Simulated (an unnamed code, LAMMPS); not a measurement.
# Glassy 39BaO-61TiO2 (mol %) (94 atoms): where an added charge goes, part 3 of 5

Does an extra electron or hole in glassy 39BaO-61TiO2 (mol %) (94 atoms) stay spread out, or do the atoms trap it?

unnamed code; Kohn-Sham DFT, PBE, PAW (set soft_1), plane waves.

The cell: 14 Ba, 22 Ti and 58 O. The quench rate of 50 K/ps far exceeds what a furnace or splat quench reaches. The network of bonds at the start is that of the classical potential that made the cell. The Brillouin zone is sampled at Γ only, in a cell whose shortest periodic width is 11 Å. Spin–orbit coupling is left out.

So far. Step 2 (Single point at the start): The r.m.s. force at the start is 0.72 eV/Å. Step 3 (Relaxation): The relaxation converged after 37 steps, 6.80 eV below its start, with a largest force component of 0.034 eV/Å.

### Step 5. An extra electron, atoms held

The electron count changes by one with the atoms held: a vertical process, on a uniform background, with spin and a narrow Fermi–Dirac smearing. Its energy against the neutral cell hangs on the program's zero of potential.

input.yaml

```yaml
crystal:
  lattice:
    - [11.33512, 0.0, 0.0]
    - [0.0, 11.33512, 0.0]
    - [0.0, 0.0, 11.33512]
  atoms:
    [... the 94 atom lines of step 4 ...]
total_charge: -1
kpoints:
  mp_grid: { grid: [1, 1, 1] }
hamiltonian:
  xc: pbe
  pseudopotentials: { kind: paw, paw: { folder: soft_1 } }
scf:
  occupations: { method: fermi_dirac, width: 0.01 }
  lower_state_search: "off"
output:
  forces: true
  stress: true
  populations: true
  dos:
    method: { smearing: { sigma: 0.1 } }
    de: 0.1
    projected: { site_lists: { Ba: [Ba], O: [O], Ti: [Ti] } }
  eigenvalues: true
  write_density: true
  write_potential: true
  volumetric_format: npy
magnetization:
  spin_polarized: true
  initial_magnetization: 1
```

Command:

```console
dft run input.yaml --threads 4 --pin off --max-ram 8192MiB --backend cpu --events-out ev --progress --plain --runs-dir out
```

Numbers of over 12 decimals in the logs are rounded to 6 here.

Log:

```text
[...]
Crystal: 94 atoms, lattice volume = 1456.392 Å³
Basis set: ecut = 420 eV, 28425 PW (Γ), exchange–correlation on 160×160×160 points (8 copies of the dense FFT grid, shifted against one another)
Bands: 471, of which v1, the nominal top of the filled ones, is band 377 counted from 1 (376 counted from 0)
Symmetry: 1 space group operations
[...]
k-points: 1
[...]
Starting moments: Σ|m| = 1 μB on 94 of 94 sites
[...]
SCF iter   1: F=—  HF=-171351.622962 eV  |F-HF|=—  |Δ(HF+E_count)|=         —  Δρ=2.59e-2 (↑2.59e-2 ↓2.52e-2)  dr2=1.08e2  dr2_m=5.93e-2  M=1.000 μB ∫|m|=1.068 μB  β_m=1.00  ethr=3.10e-3  ⟨swp⟩=8.0  Hψ=4000  notcnv=0  defer=78
[...]
spin=Collinear: Resta preconditioning applied to the charge; magnetization (m = ρ↑ − ρ↓) channel mixes plain (no charge-response kernel on spin).
SCF iter   2: F=—  HF=-171339.787451 eV  |F-HF|=—  |Δ(HF+E_count)|=         —  Δρ=1.74e-2 (↑1.74e-2 ↓1.74e-2)  dr2=4.92e1  dr2_m=4.82e-3  M=1.000 μB ∫|m|=1.081 μB  β_m=0.30  ethr=3.10e-3  ⟨swp⟩=3.0  Hψ=1593  notcnv=0  defer=174
[...]
SCF iter  12: F=—  HF=-171329.727071 eV  |F-HF|=—  |Δ(HF+E_count)|=   1.15e-2  Δρ=1.51e-3 (↑1.51e-3 ↓9.36e-4)  dr2=1.68e-1  dr2_m=4.00e-3  M=0.999 μB ∫|m|=1.176 μB  β_m=0.30  ethr=5.90e-5  ⟨swp⟩=5.0  Hψ=1009  notcnv=0  defer=150
[...]
spin-set hold released at iteration 12 (site moments contracting): the magnetisation degrees of freedom join the quasi-Newton model from the next iteration; the mixer history was flushed
SCF iter  13: F=—  HF=-171329.776099 eV  |F-HF|=—  |Δ(HF+E_count)|=   4.90e-2  Δρ=6.58e-3 (↑6.58e-3 ↓5.88e-4)  dr2=1.36e0  dr2_m=1.57e-1  M=1.000 μB ∫|m|=1.232 μB  β_m=0.10  ethr=2.23e-5  ⟨swp⟩=6.0  Hψ=1801  notcnv=0  defer=150  recentre
SCF iter  14: F=—  HF=-171329.725600 eV  |F-HF|=—  |Δ(HF+E_count)|=   5.05e-2  Δρ=7.98e-4 (↑6.99e-4 ↓7.98e-4)  dr2=6.41e-3  dr2_m=6.34e-3  M=1.000 μB ∫|m|=1.184 μB  β_m=0.26  ethr=2.23e-5  ⟨swp⟩=8.0  Hψ=1663  notcnv=0  defer=150
[...]
SCF iter  29: F=—  HF=-171329.736005 eV  |F-HF|=—  |Δ(HF+E_count)|=   5.18e-9  Δρ=1.70e-6 (↑1.70e-6 ↓4.15e-7)  dr2=1.19e-7  dr2_m=8.08e-9  M=1.000 μB ∫|m|=1.243 μB  β_m=0.35  ethr=3.12e-11  ⟨swp⟩=1.5  Hψ=794  notcnv=0  defer=150
SCF iter  30: F=-171329.736005 eV  HF=-171329.736005 eV  |F-HF|=2.74e-9  |Δ(HF+E_count)|=   1.63e-9  Δρ=3.83e-7 (↑3.83e-7 ↓2.16e-7)  dr2=5.30e-9  dr2_m=4.24e-10  M=1.000 μB ∫|m|=1.243 μB  ethr=1.33e-11  ⟨swp⟩=17.0  Hψ=6400  notcnv=0
SCF 1 converged in 30 iterations: F = -171329.736005 eV  dr2 = 5.30e-9
[...]
SCF converged after 30 iterations
Magnetization: 0.9999 μB (376.9999 up, 376.0001 down)
Absolute magnetization: 1.2413 μB (∫|ρ↑−ρ↓|, with the PAW one-centre terms)
[...]
Per-site moments (μB) at R_I (Å): [(0.000292008, 1.062051), (4.948035772953655e-5, 1.067178), (0.00052187, 1.099480), (0.000377048, 1.128327), (1.1937150436970187e-5, 1.090019), [...]
Free energy (F): -171329.736005 eV
[...]
Internal energy: -171329.726014 eV  (E = F + TS)
E sigma→0 (E₀):  -171329.731010 eV
Entropy (-TS):   -0.009991 eV (-0.106 meV/atom)
Fermi energy:    9.830098 eV
[...]
Σ components = -171329.736005   (vs F -171329.736005, Δ=0.00e0)
--- Forces (eV/Å), atoms counted from 1 ---
  atom   1  Ba     0.09240893     0.04773763     0.09555131
  atom   2  Ba     0.04592516    -0.03088086     0.02157692
  atom   3  Ba    -0.01423632    -0.03101053    -0.10631603
  atom   4  Ba     0.05776714     0.08715189    -0.04209693
[...]
atom  94  O     -0.13090155     0.17556674     0.28449715
  max |Σ_I F_I| component: 1.56e-5 eV/Å
--- Stress (GPa, compression-positive) ---
        0.583980      -0.189016      -0.874623
       -0.189016       0.381876      -0.179161
       -0.874623      -0.179161      -0.036022
  P = ⅓ Tr σ = 0.3099 GPa (3.099 kbar)
--- Band table (eV) ---
[...]
--- Löwdin populations: 94 sites ---
  site symbol       q [e]    m [muB]
     0     Ba      8.2298     0.0001
     1     Ba      8.2225     0.0000
     2     Ba      8.2088     0.0012
[...]
93      O      6.8290    -0.0035
  spilling = 0.007412 (of n_electrons = 753.000000)
```

The job ended after 1.8 min (4 threads of Arm Neoverse V2, shared host; peak memory 3.7 GiB).

An extra electron, atoms held: the energy stands 9.72 eV above that of the reference, with a moment of 1.00 μB.

The levels nearest the highest filled one (over half full), pooled over k-points and spins:

```
level less the highest filled one (eV)  occupation
                                 -3.09           1
                                 -2.78           1
                                 -2.78           1
                                     0       0.816
                                0.0305       0.173
                                0.0599       0.011
                                 0.113           0
                                 0.136           0
```

Spin density in the ac plane at fractional y = 0.386, with atoms of Ba and Ti and O within 0.2 Å of it.

Ten even steps from '_' (-0.49 × 1e-2 e/Å³) to '@' (8.92 × 1e-2 e/Å³), each cell a mean:
```
________________________________________________________________
________________________________________________________________
________________________________________________________________
________________________..______________________________________
______________________..::..____________________________________
____________________....::..____________________________________
______________________....______________________________________
________________________________________________________________
________________________________________________________________
________________________________________________________________
________________________________________________________________
__________________..__......____________________________________
..________________::****==..__________________________________..
##**++::..______..--@@@@--..________________________________..--
--****++::______..::==--....__________________________________..
____..::..______________________________________________________
________________________________________________________________
________________________________________________________________
________________________________________________________________
________________________________________________________________
..__________________________________________________________....
..________________________________________________________......
__________________________________________________________......
________________________________________________________________
```
Columns run along a (11.3 Å), rows up along c (11.3 Å). Atoms in or near the plane, at fractional coordinates: Ba at (0.77, 0.58), Ti at (0.95, 0.10), Ti at (0.37, 0.76), Ti at (0.34, 0.44), Ti at (0.05, 0.41), O at (0.01, 0.58), O at (0.52, 0.08), O at (0.35, 0.26), O at (0.31, 0.62).

### Step 6. An extra electron, atoms relaxed

The atoms now respond to the charge; the energy gained comes from screening by the atoms, from trapping if the charge localises, and from any strain left in the reference.

input.yaml, the sections that differ from step 5:

```yaml
output:
  forces: true
relax:
  f_tol: 0.05
  max_steps: 90
# crystal, total_charge, kpoints, hamiltonian, scf, magnetization: as in step 5
```

Log:

```text
[...]
Crystal: 94 atoms, lattice volume = 1456.392 Å³
Basis set: ecut = 420 eV, 28425 PW (Γ), exchange–correlation on 160×160×160 points (8 copies of the dense FFT grid, shifted against one another)
Bands: 471, of which v1, the nominal top of the filled ones, is band 377 counted from 1 (376 counted from 0)
Symmetry: 1 space group operations
[...]
k-points: 1
[...]
Starting moments: Σ|m| = 1 μB on 94 of 94 sites
[...]
SCF iter   1: F=—  HF=-171351.622961 eV  |F-HF|=—  |Δ(HF+E_count)|=         —  Δρ=2.59e-2 (↑2.59e-2 ↓2.52e-2)  dr2=1.08e2  dr2_m=5.93e-2  M=1.000 μB ∫|m|=1.068 μB  β_m=1.00  ethr=3.10e-3  ⟨swp⟩=8.0  Hψ=4000  notcnv=0  defer=78
[...]
SCF iter   2: F=—  HF=-171339.787461 eV  |F-HF|=—  |Δ(HF+E_count)|=         —  Δρ=1.74e-2 (↑1.74e-2 ↓1.74e-2)  dr2=4.92e1  dr2_m=4.82e-3  M=1.000 μB ∫|m|=1.081 μB  β_m=0.30  ethr=3.10e-3  ⟨swp⟩=3.0  Hψ=1593  notcnv=0  defer=174
[...]
SCF iter  12: F=—  HF=-171329.727111 eV  |F-HF|=—  |Δ(HF+E_count)|=   1.14e-2  Δρ=1.51e-3 (↑1.51e-3 ↓9.36e-4)  dr2=1.67e-1  dr2_m=4.00e-3  M=0.999 μB ∫|m|=1.176 μB  β_m=0.30  ethr=5.90e-5  ⟨swp⟩=5.0  Hψ=1009  notcnv=0  defer=150
[...]
SCF iter  14: F=—  HF=-171329.725608 eV  |F-HF|=—  |Δ(HF+E_count)|=   5.05e-2  Δρ=7.98e-4 (↑6.99e-4 ↓7.98e-4)  dr2=6.41e-3  dr2_m=6.34e-3  M=1.000 μB ∫|m|=1.184 μB  β_m=0.26  ethr=2.22e-5  ⟨swp⟩=8.0  Hψ=1663  notcnv=0  defer=150
[...]
SCF iter  24: F=-171329.735998 eV  HF=-171329.736005 eV  |F-HF|=7.62e-6  |Δ(HF+E_count)|=   1.40e-6  Δρ=1.58e-5 (↑1.58e-5 ↓4.61e-6)  dr2=9.15e-6  dr2_m=6.87e-7  M=1.000 μB ∫|m|=1.243 μB  β_m=0.45  ethr=2.27e-9  ⟨swp⟩=1.0  Hψ=2327  notcnv=0
SCF iter  25: F=-171329.736001 eV  HF=-171329.736005 eV  |F-HF|=3.79e-6  |Δ(HF+E_count)|=   1.42e-8  Δρ=1.16e-5 (↑1.16e-5 ↓1.58e-6)  dr2=4.55e-6  dr2_m=4.54e-7  M=1.000 μB ∫|m|=1.243 μB  ethr=1.22e-9  ⟨swp⟩=1.0  Hψ=1799  notcnv=0
SCF 1 converged in 25 iterations: F = -171329.736001 eV  dr2 = 4.55e-6
[...]
relax step   1: F+E_penalty+E_count = -171329.73600136 eV  Δ(F+E_penalty+E_count) = +0.000e0 eV  max|allowed force component| = 5.505e-1 eV/Å  Δτ_max = 0.0000 Å  (25 SCF iters, dr2 threshold 6.25e-5 eV, accepted)
[... from here on, the SCF cycles and remarks between the steps are left out ...]
relax step   2: F+E_penalty+E_count = -171329.70297811 eV  Δ(F+E_penalty+E_count) = +3.302e-2 eV  max|allowed force component| = 6.012e-1 eV/Å  Δτ_max = 0.0946 Å  (14 SCF iters, dr2 threshold 1.89e-5 eV, rejected (line search))
relax step   3: F+E_penalty+E_count = -171329.81899570 eV  Δ(F+E_penalty+E_count) = -8.299e-2 eV  max|allowed force component| = 3.371e-1 eV/Å  Δτ_max = 0.0456 Å  (18 SCF iters, accepted)
relax step   4: F+E_penalty+E_count = -171329.85063841 eV  Δ(F+E_penalty+E_count) = -3.164e-2 eV  max|allowed force component| = 2.252e-1 eV/Å  Δτ_max = 0.1000 Å  (16 SCF iters, dr2 threshold 7.10e-6 eV, accepted)
relax step   5: F+E_penalty+E_count = -171329.86550767 eV  Δ(F+E_penalty+E_count) = -1.487e-2 eV  max|allowed force component| = 7.491e-2 eV/Å  Δτ_max = 0.0162 Å  (12 SCF iters, dr2 threshold 1.90e-5 eV, accepted)
relax step   6: F+E_penalty+E_count = -171329.87085663 eV  Δ(F+E_penalty+E_count) = -5.349e-3 eV  max|allowed force component| = 5.092e-2 eV/Å  Δτ_max = 0.0195 Å  (12 SCF iters, accepted)
relax step   7: F+E_penalty+E_count = -171329.87462309 eV  Δ(F+E_penalty+E_count) = -3.766e-3 eV  max|allowed force component| = 6.682e-2 eV/Å  Δτ_max = 0.0342 Å  (13 SCF iters, accepted)
relax step   8: F+E_penalty+E_count = -171329.83564092 eV  Δ(F+E_penalty+E_count) = +3.898e-2 eV  max|allowed force component| = 2.479e-1 eV/Å  Δτ_max = 0.2000 Å  (15 SCF iters, rejected (line search))
relax step   9: F+E_penalty+E_count = -171329.88164572 eV  Δ(F+E_penalty+E_count) = -7.023e-3 eV  max|allowed force component| = 4.059e-2 eV/Å  Δτ_max = 0.0734 Å  (17 SCF iters, accepted)
SCF converged after 17 iterations
Magnetization: 0.9960 μB (376.9980 up, 376.0020 down)
Absolute magnetization: 1.2167 μB (∫|ρ↑−ρ↓|, with the PAW one-centre terms)
[...]
Per-site moments (μB) at R_I (Å): [(0.000344168, 1.063281), (0.000122873, 1.063692), (0.00059881, 1.115703), (0.0006059, 1.129768), (-3.604920408187947e-5, 1.090861), [...]
Free energy (F): -171329.881646 eV
[...]
Internal energy: -171329.880374 eV  (E = F + TS)
E sigma→0 (E₀):  -171329.881010 eV
Entropy (-TS):   -0.001271 eV (-0.014 meV/atom)
Fermi energy:    9.695190 eV
[...]
Σ components = -171329.881646   (vs F -171329.881646, Δ=0.00e0)
--- Forces (eV/Å), atoms counted from 1 ---
  atom   1  Ba    -0.01575796     0.03667983    -0.00536562
  atom   2  Ba    -0.01058055    -0.00634647    -0.00586433
  atom   3  Ba     0.00081342    -0.00359996     0.00313294
  atom   4  Ba     0.01867375     0.01620104    -0.01068408
[...]
atom  94  O      0.01109068     0.00209089     0.00081295
  max |Σ_I F_I| component: 2.28e-5 eV/Å
--- Relaxed structure (9 steps of the walk, 7 accepted, 0 SCFs on fresh bases) ---
  F+E_penalty+E_count = -171329.88164572 eV   max|allowed force component| = 4.059e-2 eV/Å
  atoms:
    - { symbol: Ba, position: [0.677938, 0.903040, 0.908438] }
    - { symbol: Ba, position: [0.725613, 0.171654, 0.129578] }
    - { symbol: Ba, position: [0.179187, 0.142409, 0.247933] }
    - { symbol: Ba, position: [0.00587992, 0.662077, 0.244365] }
[...]
- { symbol: O, position: [0.939730, 0.055578, 0.190989] }
```

The job ended after 7.6 min (4 threads; peak memory 3.7 GiB).

The relaxation converged after 9 steps, 0.146 eV below its start, with a largest force component of 0.041 eV/Å.

An extra electron, atoms relaxed: the energy stands 9.57 eV above that of the reference, with a moment of 1.00 μB.

[end of part 3 of 5]

[Logs are printed without paths, hosts, clocks, repeated set-up lines and the standing remarks that a program may print on its own settings, such as how far it seeks lower states.]

[Hosts, paths, dates, database ids (printed as entryN), source tags and the programs' standing remarks are cut or masked in the printed files.]
